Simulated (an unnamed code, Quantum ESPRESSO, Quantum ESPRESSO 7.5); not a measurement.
# Screening and band shifts of 2H-CrTe2, 1 layer

Wanted: polarisability and gap of 2H-CrTe2, 1 layer against a perpendicular field.

Main program and level: Quantum ESPRESSO 7.5; plane-wave DFT, LDA, GBRV ultrasoft pseudopotentials (geometry and cross-check by the unnamed code with PAW datasets; geometry under PBE).

## Step 1: Starting point

The cell holds 3 atoms: 2 Te and 1 Cr. Cell: a = 3.690 Å, b = 3.690 Å, c = 20.155 Å, α = 90.0°, β = 90.0°, γ = 120.0°. It derives from CrTe2. Vacuum lies along c.

This sheet is a model structure: its symmetry is held, and its stability is not tested here.

This run has no spin polarisation, although Cr can carry a moment. A spin-polarised state was not tried and may lie lower.

## Step 2: Geometry from the unnamed code

A relaxation in the unnamed code fixes the structure of this slab for the runs on it.

Contents of input.yaml:

```yaml
crystal:
  lattice:
    - [3.69, 0.0, 0.0]
    - [-1.845, 3.19563374, 0.0]
    - [0.0, 0.0, 20.1553769981]
  atoms:
    - { symbol: Te, position: [0.3333333333, 0.6666666667, 0.4217236919] }
    - { symbol: Cr, position: [0.0, 0.0, 0.5] }
    - { symbol: Te, position: [0.3333333333, 0.6666666667, 0.5782763081] }
kpoints:
  mp_grid: { grid: [12, 12, 1] }
hamiltonian:
  xc: pbe
scf:
  occupations: { method: fermi_dirac, width: 0.05 }
  convergence: { dr2_threshold: 1.0e-08 }
efield:
  axis: 3
  dipole_correction: true
  ramp_position: 0.97
  ramp_width: 0.04
relax:
  f_tol: 0.01
  cell: { fix: [c, alpha, beta] }
output:
  write_potential: true
  write_density: true
  volumetric_format: npy
```

The run is started by

```sh
$ dft run input.yaml --threads 4 --pin off --max-ram 8192MiB --backend cpu --events-out ev --progress --plain --runs-dir out
```

Numbers of over 12 decimals in the logs are rounded to 6 here.

What it wrote:

```text
Warning: relax.cell: scf.convergence.dr2_threshold = 1e-8 eV is looser than the 3e-10 eV advised for a relaxation that steers and ends on the stress (1e-10 eV for each atom of the cell: 3). What an SCF threshold leaves in a stress goes as its square root, and in the free energy as the threshold itself, and one threshold admits the most on a small cell: [figures from the program's tests cut] Set scf.convergence.dr2_threshold to 3e-10 eV or tighter. The threshold is an SCF's pass mark: one that does not reach it within its budget of iterations ends unconverged, or closes short of it on a stop that the run arms, and scf.convergence.dr2_threshold's page says what that costs each kind of run
Engine: dft, aarch64-unknown-linux-gnu
Pseudopotentials: kind: paw
Pseudopotential: Te, paw, valence charge 16, recommended cutoff 420 eV (normal), Te.paw
Pseudopotential: Cr, paw, valence charge 14, recommended cutoff 420 eV (normal), Cr.paw
Functional definition: PBE
  parameter kappa = 0.804
  parameter beta = 0.066725
  exchange = pbe_x(kappa = kappa, mu = beta*pi^2/3)
  correlation = pbe_c(beta = beta)
Crystal: 3 atoms, lattice volume = 237.670 Å³
Basis set: ecut = 420 eV, 4651 PW (Γ), exchange–correlation on 50×50×270 points (8 copies of the dense FFT grid, shifted against one another)
Bands: 28, of which v1, the nominal top of the filled ones, is band 23 counted from 1 (22 counted from 0)
Symmetry: 6 space group operations
k-points: 19 of 144 (time reversal used)
Non-local potential: Te, projectors of the file, l = 0: 2, l = 1: 2, l = 2: 2, l = 3: 2
Non-local potential: Cr, projectors of the file, l = 0: 3, l = 1: 2, l = 2: 3, l = 3: 1
PAW form: soft (Blöchl's): semilocal exchange-correlation on the pseudo side does not see the compensation charge
PAW one-centre angular grid: Te, 590 points (default); XC on 64 Gauss nodes
PAW one-centre angular grid: Cr, 590 points (default); XC on 64 Gauss nodes
Initial density: superposition of atomic densities (neutral atoms: chi_scale 0, normalization atom), corrected by the library's trained network
Initial wavefunctions: pseudopotential atomic-orbital guess
Functional: x = pbe(κ = 0.804, μ = 0.219515), c = pbe(β = 0.066725)
SCF iter   1: F=—  HF=-17337.622691 eV  |F-HF|=—  |Δ(HF+E_count)|=         —  Δρ=3.37e-3  dr2=5.10e-2  ethr=1.77e-3  p=0.000 e·Å  D=6.89e-5 V/Å  ΔV_dip=-0.00 eV  dr2_dipole=5.21e-8  V_vac-E_F(+/−)=4.77/4.77 eV  ⟨swp⟩=10.1  Hψ=2773  notcnv=0
efield: sawtooth ramp at fractional position 0.9700 (set: `efield.ramp_position`, or a place that a band, a saddle search or an elastic batch's reference lends), width 0.0400; the density the first Hamiltonian is built on has a dipole p = 0.000 e·Å; the dipole correction subtracts the counter field D = 6.89e-5 V/Å, which shifts the + side's vacuum level by -0.00 eV against the − side's; the planar-averaged density in the ramp window peaks in size at 1.1e-5 e/Å³
preconditioner: auto → LDOS  [metal: Δε(μ)=0.063 eV  Ē_g=6.350 eV  σ=0.050 eV  W_gap=0.31  n_scr=42 (ndim 8)  ℏωp=10.2 eV  f_vac=0.656  D(μ)=0.83/eV (n_scr^D=4)  β→1.0]
SCF iter   2: F=—  HF=-17337.691591 eV  |F-HF|=—  |Δ(HF+E_count)|=   6.89e-2  Δρ=1.51e-2  dr2=9.90e-1  ethr=1.11e-4  p=-0.000 e·Å  D=-3.17e-5 V/Å  ΔV_dip=0.00 eV  dr2_dipole=1.23e-6  V_vac-E_F(+/−)=5.29/5.29 eV  ⟨swp⟩=3.4  Hψ=1270  notcnv=0  defer=3
SCF iter   3: F=—  HF=-17337.625079 eV  |F-HF|=—  |Δ(HF+E_count)|=   6.65e-2  Δρ=2.34e-3  dr2=1.47e-2  ethr=1.11e-4  p=0.000 e·Å  D=2.79e-5 V/Å  ΔV_dip=-0.00 eV  dr2_dipole=2.00e-8  V_vac-E_F(+/−)=4.88/4.88 eV  ⟨swp⟩=3.7  Hψ=1207  notcnv=0  defer=3
SCF iter   4: F=—  HF=-17337.623596 eV  |F-HF|=—  |Δ(HF+E_count)|=   1.48e-3  Δρ=4.63e-4  dr2=8.17e-4  ethr=3.20e-5  p=0.000 e·Å  D=1.56e-5 V/Å  ΔV_dip=-0.00 eV  dr2_dipole=1.78e-8  V_vac-E_F(+/−)=4.86/4.86 eV  ⟨swp⟩=2.0  Hψ=836  notcnv=0  defer=3
SCF iter   5: F=—  HF=-17337.623374 eV  |F-HF|=—  |Δ(HF+E_count)|=   2.22e-4  Δρ=9.20e-5  dr2=2.89e-5  ethr=1.78e-6  p=-0.000 e·Å  D=-1.61e-5 V/Å  ΔV_dip=0.00 eV  dr2_dipole=3.12e-8  V_vac-E_F(+/−)=4.87/4.87 eV  ⟨swp⟩=2.4  Hψ=873  notcnv=0  defer=3
SCF iter   6: F=—  HF=-17337.623326 eV  |F-HF|=—  |Δ(HF+E_count)|=   4.81e-5  Δρ=2.17e-5  dr2=2.55e-6  ethr=6.27e-8  p=0.000 e·Å  D=3.83e-5 V/Å  ΔV_dip=-0.00 eV  dr2_dipole=1.41e-7  V_vac-E_F(+/−)=4.87/4.87 eV  ⟨swp⟩=1.9  Hψ=650  notcnv=0  defer=3
SCF iter   7: F=—  HF=-17337.623359 eV  |F-HF|=—  |Δ(HF+E_count)|=   3.27e-5  Δρ=7.77e-6  dr2=8.56e-7  ethr=5.54e-9  p=-0.000 e·Å  D=-4.32e-5 V/Å  ΔV_dip=0.00 eV  dr2_dipole=2.34e-7  V_vac-E_F(+/−)=4.87/4.87 eV  ⟨swp⟩=2.0  Hψ=696  notcnv=0  defer=3
SCF iter   8: F=—  HF=-17337.623359 eV  |F-HF|=—  |Δ(HF+E_count)|=  3.64e-10  Δρ=4.28e-6  dr2=1.28e-7  ethr=1.86e-9  p=0.000 e·Å  D=1.92e-5 V/Å  ΔV_dip=-0.00 eV  dr2_dipole=3.24e-8  V_vac-E_F(+/−)=4.87/4.87 eV  ⟨swp⟩=2.0  Hψ=601  notcnv=0  defer=3
SCF iter   9: F=-17337.623359 eV  HF=-17337.623359 eV  |F-HF|=4.34e-8  |Δ(HF+E_count)|=   1.27e-7  Δρ=1.55e-6  dr2=7.58e-9  ethr=2.17e-11  p=0.000 e·Å  D=6.11e-6 V/Å  ΔV_dip=-0.00 eV  dr2_dipole=1.37e-9  V_vac-E_F(+/−)=4.87/4.87 eV  ⟨swp⟩=8.1  Hψ=3440  notcnv=0
SCF 1 converged in 9 iterations: F = -17337.623359 eV  dr2 = 7.58e-9
  greatest PAW one-centre occupation: 1.000 electrons in one spin orbital (limit 2), on the Cr atom at site 1 (counted from 0), in its partial waves of l = 0
relax step   1: F+E_penalty+E_count = -17337.62335878 eV  Δ(F+E_penalty+E_count) = +0.000e0 eV  max|allowed force component| = 9.277e-1 eV/Å  Δτ_max = 0.0000 Å  P = -0.432 GPa  Ω = 237.670 Å³  fix = [c, alpha, beta]  reactions: c +1.973 GPa  (9 SCF iters, accepted)
Crystal: 3 atoms, lattice volume = 224.522 Å³
Basis set: ecut = 420 eV, 4321 PW (Γ), exchange–correlation on 50×50×270 points (8 copies of the dense FFT grid, shifted against one another)
Initial density: handed on by an earlier stage of this run
Initial wavefunctions: those handed on with the density
iter 1 solved again at ethr=9.48e-4 eV; its pass at ethr=3.10e-3 eV (dr2=4.36e-1 eV) is discarded
SCF iter   1: F=—  HF=-17337.778618 eV  |F-HF|=—  |Δ(HF+E_count)|=         —  Δρ=1.24e-2  dr2=4.42e-1  ethr=9.48e-4  p=0.000 e·Å  D=1.73e-5 V/Å  ΔV_dip=-0.00 eV  dr2_dipole=2.84e-9  V_vac-E_F(+/−)=4.58/4.58 eV  ⟨swp⟩=1.2  Hψ=3199  notcnv=0
[...]
relax step   4: F+E_penalty+E_count = -17337.89450563 eV  Δ(F+E_penalty+E_count) = -2.398e-2 eV  max|allowed force component| = 8.607e-2 eV/Å  Δτ_max = 0.0149 Å  P = +0.170 GPa  Ω = 210.967 Å³  energy of the carried Pulay correction = +1.791e-3 eV  fix = [c, alpha, beta]  reactions: c +0.223 GPa  (10 SCF iters, accepted)
[...]
relax step   5: F+E_penalty+E_count = -17337.89519732 eV  Δ(F+E_penalty+E_count) = -6.917e-4 eV  max|allowed force component| = 5.651e-3 eV/Å  Δτ_max = 0.0058 Å  P = -0.011 GPa  Ω = 211.636 Å³  energy of the carried Pulay correction = +1.743e-3 eV  fix = [c, alpha, beta]  reactions: c -0.014 GPa  (8 SCF iters, accepted)
Basis set: ecut = 420 eV, 4129 PW (Γ), exchange–correlation on 48×48×270 points (8 copies of the dense FFT grid, shifted against one another)
Initial wavefunctions: pseudopotential atomic-orbital guess (no wavefunctions were taken with the density)
iter 1 solved again at ethr=2.30e-6 eV; its pass at ethr=3.10e-3 eV (dr2=1.06e-3 eV) is discarded
SCF iter   1: F=—  HF=-17337.893583 eV  |F-HF|=—  |Δ(HF+E_count)|=         —  Δρ=6.36e-5  dr2=1.16e-6  ethr=2.30e-6  p=0.000 e·Å  D=3.48e-6 V/Å  ΔV_dip=-0.00 eV  dr2_dipole=9.52e-11  V_vac-E_F(+/−)=4.55/4.55 eV  ⟨swp⟩=3.0  Hψ=4049  notcnv=0
efield: sawtooth ramp at fractional position 0.9700 (set: `efield.ramp_position`, or a place that a band, a saddle search or an elastic batch's reference lends), width 0.0400; the density the first Hamiltonian is built on has a dipole p = 0.000 e·Å; the dipole correction subtracts the counter field D = 3.48e-6 V/Å, which shifts the + side's vacuum level by -0.00 eV against the − side's; the planar-averaged density in the ramp window peaks in size at 2.4e-6 e/Å³
eigensolver tolerance schedule: the retry pair's looser diagonalisation over-reported the residual by 909.85 of it (diagonalisation noise at 2.09 of the residual, at the tolerance the schedule requests for it); recorded, not acted on — ethr = c·dr2/N_el stays at c = 1.0e-1
preconditioner: auto → Resta (q_TF=auto, 2.116 Å⁻¹)  ε∞=3.7  [insulator: Δε(μ)=0.529 eV  Ē_g=6.533 eV  σ=0.050 eV  W_gap=0.99  n_scr=30 (ndim 8)  ℏωp=10.8 eV  f_vac=0.639  D(μ)=0.01/eV (n_scr^D=0)  ε∞_Penn≈3.7  vacuum switching on, ρ_ref=3.1e-3 e/Å³]
SCF iter   2: F=—  HF=-17337.893574 eV  |F-HF|=—  |Δ(HF+E_count)|=   8.36e-6  Δρ=5.83e-5  dr2=6.63e-6  ethr=2.53e-9  p=0.000 e·Å  D=1.77e-6 V/Å  ΔV_dip=-0.00 eV  dr2_dipole=6.23e-11  V_vac-E_F(+/−)=4.55/4.55 eV  ⟨swp⟩=3.0  Hψ=1101  notcnv=0
SCF iter   3: F=—  HF=-17337.893577 eV  |F-HF|=—  |Δ(HF+E_count)|=   2.50e-6  Δρ=9.44e-5  dr2=3.02e-5  ethr=2.53e-9  p=0.000 e·Å  D=2.96e-6 V/Å  ΔV_dip=-0.00 eV  dr2_dipole=3.10e-11  V_vac-E_F(+/−)=4.55/4.55 eV  ⟨swp⟩=2.3  Hψ=978  notcnv=0  recentre
SCF iter   4: F=—  HF=-17337.893575 eV  |F-HF|=—  |Δ(HF+E_count)|=   1.91e-6  Δρ=1.02e-5  dr2=8.71e-8  ethr=2.53e-9  p=0.000 e·Å  D=2.74e-6 V/Å  ΔV_dip=-0.00 eV  dr2_dipole=9.55e-12  V_vac-E_F(+/−)=4.55/4.55 eV  ⟨swp⟩=2.1  Hψ=974  notcnv=0
SCF iter   5: F=-17337.893575 eV  HF=-17337.893575 eV  |F-HF|=6.22e-10  |Δ(HF+E_count)|=   4.17e-8  Δρ=1.90e-6  dr2=3.14e-9  ethr=2.17e-11  p=0.000 e·Å  D=1.41e-6 V/Å  ΔV_dip=-0.00 eV  dr2_dipole=1.39e-10  V_vac-E_F(+/−)=4.55/4.55 eV  ⟨swp⟩=9.1  Hψ=3800  notcnv=0
SCF 6 converged in 5 iterations: F = -17337.893575 eV  dr2 = 3.14e-9
relax step   6: F+E_penalty+E_count = -17337.89357508 eV  Δ(F+E_penalty+E_count) = +1.622e-3 eV  max|allowed force component| = 5.175e-3 eV/Å  Δτ_max = 0.0000 Å  P = -0.011 GPa  Ω = 211.636 Å³  fix = [c, alpha, beta]  reactions: c -0.013 GPa  stress off target by 9.88e-3 GPa on what of the cell is left free  SCF on the basis re-selected at this cell (its energy is not comparable with the rows above)  (5 SCF iters)
basis re-selected at this cell: Δ(F+E_penalty+E_count) = +1.622e-3 eV, ΔP = +0.000 GPa vs the last step (what re-selecting the basis moved, of the pressure what is left beyond the Pulay correction that the steps carried, after the strain that the cell walked since its last selection, with what the two solves' SCF thresholds leave and, on support functions, any second-order correction that the steps lacked; it is no measure of the basis error at this ecutwfc). The dense FFT grid was sized anew with the basis: this SCF ran on 24×24×135 points, the steps before it on 25×25×135, so part of this shift can come from that change (see relax.cell in the input reference). [rest of the remark cut]
WARN: The output density's exchange-correlation potential varies sharply where the density is thin. Do not read a vacuum level from v_tot or v_xc, or from such a field of the output density. On a cell that repeats whose density bears no net charge and no dipole along the vacuum's axis use v_es (v_loc + v_h of the components); under efield.dipole_correction with no amplitude use v_es + v_field, which holds any externa [...]
SCF converged after 5 iterations
Free energy (F): -17337.893575 eV
Harris-Foulkes:  -17337.893575 eV  (|F-HF|=6.22e-10)
Internal energy: -17337.893342 eV  (E = F + TS)
E sigma→0 (E₀):  -17337.893459 eV
Entropy (-TS):   -0.000233 eV (-0.078 meV/atom)
Fermi energy:    0.992030 eV
Dipole field:    D = 0.000017 V/Å  (p = 0.000020 e·Å, saw-weighted, corrected)
Work function:   Φ+ = 4.5523 eV   Φ− = 4.5526 eV
Levels:          The Fermi level and band energies are counted from a zero that moves with the ramp; work functions are not
--- Per-component energies (eV) ---
  E_band       = -1173.879205
  E_kinetic    = 706.082879
  E_local      = -37284.910004  (includes V_loc(G=0)·N_el)
  E_nonlocal   = -540.201092
  E_hartree    = 18666.773932
  E_xc         = -388.370893
  E_vxc        = -386.607078  (∫ρ·V_xc dr)
  E_paw        = -10521.235210  (= ΣΔE_a)
  E_vpaw       = -1001.792699  (= ΣTr[D̂ρ^β])
  E_aug_tail   = -0.000000  (compensation charges beyond the density's cutoff)
  E_efield     = 0.000000  (sawtooth field / dipole correction)
  E_vefield    = -0.000156  (∫n·V_field dr)
  E_ewald      = 12023.967047
  E_smearing   = -0.000233  (= −TS)
  E_closure    = -0.000000  (closes the sum)
  Σ components = -17337.893575   (vs F -17337.893575, Δ=0.00e0)
--- Forces (eV/Å), atoms counted from 1 ---
  atom   1  Te     0.00000000    -0.00000000     0.00517368
  atom   2  Cr     0.00000000     0.00000000    -0.00001591
  atom   3  Te     0.00000000    -0.00000000    -0.00516124
  max |Σ_I F_I| component: 3.48e-6 eV/Å
--- Stress (GPa, compression-positive) ---
       -0.009877      -0.000000       0.000000
       -0.000000      -0.009877      -0.000000
        0.000000      -0.000000      -0.013105
  P = ⅓ Tr σ = -0.0110 GPa (-0.110 kbar)
--- Band table (eV; the first three rows and the last of 19) ---
  k-point 0: bands = [... 19 lower, -0.5042, 0.0859, 0.0859, 0.4691, 3.8202, 3.8202, 3.8249, 3.8249, ... 1 higher]
  k-point 1: bands = [... 19 lower, -0.4619, -0.0045, 0.0668, 0.4602, 3.2360, 3.2980, 3.5892, 3.8032, ... 1 higher]
  k-point 2: bands = [... 19 lower, -0.3424, -0.2396, -0.1194, 0.3978, 2.3222, 2.5137, 3.0482, 3.7594, ... 1 higher]
  k-point 18: bands = [... 19 lower, -2.5659, -2.1377, -0.5397, 0.7259, 1.2547, 1.9968, 2.1717, 3.7257, ... 1 higher]
--- Relaxed structure (5 steps of the walk, 5 accepted, 1 SCFs on fresh bases) ---
  F+E_penalty+E_count = -17337.89357508 eV   max|allowed force component| = 5.175e-3 eV/Å   (the final SCF, on the basis selected at the relaxed cell)
  cell:  # Å, volume = 211.6356 Å³
    - [3.482038, 0, 0]
    - [-1.741019, 3.015534, 0]
    - [0, 0, 20.1553769981]
  atoms:
    - { symbol: Te, position: [0.333333, 0.666667, 0.415284] }
    - { symbol: Cr, position: [0, -2.878355743402048e-17, 0.500000] }
    - { symbol: Te, position: [0.333333, 0.666667, 0.584716] }
```

It took 16 s on 4 threads of Arm Neoverse V2, shared host; peak memory 0.55 GiB.

The steps of the relaxation:

| step | energy less that of the first step (eV) | largest force component (eV/Å) | pressure (GPa) | volume (Å³) |
| --- | --- | --- | --- | --- |
| 1 | 0.0000 | 0.9277 | -0.43 | 237.67 |
| 2 | -0.1149 | 0.9997 | -2.18 | 224.52 |
| 3 | -0.2472 | 0.3033 | -0.90 | 218.42 |
| 4 | -0.2711 | 0.0861 | 0.17 | 210.97 |
| 5 | -0.2718 | 0.0057 | -0.01 | 211.64 |
| 6* | -0.2702 | 0.0052 | -0.01 | 211.64 |

Relaxation steps marked * repeat the geometry before them on a plane-wave basis chosen anew for their cell, so energy and pressure can jump there.

Forces are held to the 6 operations that the run works with; a distortion that breaks them can't arise in this run.

| cell as run | before | after | change |
| --- | --- | --- | --- |
| a (Å) | 3.690 | 3.482 | -5.6 % |
| b (Å) | 3.690 | 3.482 | -5.6 % |

The atoms that moved most (Å, along periodic axes as changes of fractional coordinates times the final cell, across vacuum about the mean position):

| atom | dx | dy | dz | length |
| --- | --- | --- | --- | --- |
| Te1 | 0.000 | 0.000 | -0.130 | 0.130 |
| Te3 | 0.000 | 0.000 | 0.130 | 0.130 |

The relaxed structure:

```xyz
3
Lattice="3.4820 0.0000 0.0000 -1.7410 3.0155 0.0000 0.0000 0.0000 20.1554" Properties=species:S:1:pos:R:3
Te    0.0000    2.0104    8.3702
Cr    0.0000    0.0000   10.0777
Te    0.0000    2.0104   11.7852
```

Read from the output:

```
free energy                                                      : -17337.8936 eV
energy at zero smearing                                          : -17337.8935 eV
Fermi energy                                                     : 0.9920 eV
gap by band count                                                : 0.5288 eV
symmetry operations                                              : 6
dipole along the normal                                          : 1.97e-5 e·Å
vacuum level at the upper face over a Fermi level inside the gap : 4.552 eV
vacuum level at the lower face over a Fermi level inside the gap : 4.553 eV
```

(Part 1 of 6 ends here.)

[Logs are printed without paths, hosts, clocks, repeated set-up lines and the standing remarks that a program may print on its own settings, such as how far it seeks lower states.]

[Hosts, paths, dates, database ids (printed as entryN), source tags and the programs' standing remarks are cut or masked in the printed files.]

[Maps of the electrostatic potential energy from the unnamed code leave out the sawtooth potential of an applied field or a dipole correction, so their vacuum need not be flat; planar profiles and work functions include it.]
